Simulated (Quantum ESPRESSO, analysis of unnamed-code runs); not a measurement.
V_N in BN (F-43m): configuration coordinates (+2/+1) (Quantum ESPRESSO). The cell holds 63 atoms: 32 B and 31 N. Cell: a = 7.249 Å, b = 7.249 Å, c = 7.249 Å, α = 90.0°, β = 90.0°, γ = 90.0°. It derives from BN. Nearest the centre at fractional (0.375, 0.375, 0.375): B56 at 1.68 Å, B11 at 1.68 Å, B18 at 1.68 Å, B33 at 1.68 Å, N13 at 2.55 Å, N30 at 2.55 Å, N14 at 2.55 Å, N45 at 2.55 Å. The cell carries charge +1. The calculation used Quantum ESPRESSO plane-wave DFT, PBE, GBRV 1.5 PBE potentials; relaxation of all atoms of a defect supercell at fixed charge in a uniform background (and 2 further levels or steps) in Quantum ESPRESSO 7.5 and analysis of the unnamed code runs 0.2.0, with cutoff 612.256 eV, 133 bands, potential files B: b_pbe_v1.4.uspp.F.UPF, N: n_pbe_v1.2.uspp.F.UPF, valence B: 3.0, N: 5.0 e, potential kinds B: us, N: us in one of its runs. The ΔQ is 0.91 amu½ Å and the relaxation energy of charge plus 2 is 0.71 eV. The relaxation energy of charge plus 1 is 0.57 eV and the Huang–Rhys factor of charge plus 1 is 7.7. It took 10 runs, 5.9 min in all on 4 MPI ranks of Arm Neoverse V2, shared host (the runs of this entry). The change of charge moves the atoms by ΔQ = 0.91 amu½ Å, and the cell's lattice takes up 0.71 eV (charge +2) and 0.57 eV (charge +1). From the minimum of charge +1 to that of charge +2 the largest moves are 0.13 to 0.14 Å, by 4 B atoms, 1.7 Å from the defect's centre. The cell carries charge +1 in a uniform background. These are differences at fixed charge from uncorrected cell energies; ions beyond the cell can't answer, so in an ionic host they are too small. No level is placed here, since that needs the host's edges and a correction. Limits: one start from small random displacements, which can miss a deeper distorted minimum; one cell of 63 atoms at the zone centre, images 7.2 Å apart; that one point can miss the host's band edges, so a level near an edge may be bound by the sampling alone; PBE makes the gap too small and tends to spread out bound carriers.

[Hosts, paths, dates, database ids (printed as entryN), source tags and the programs' standing remarks are cut or masked in the printed files.]
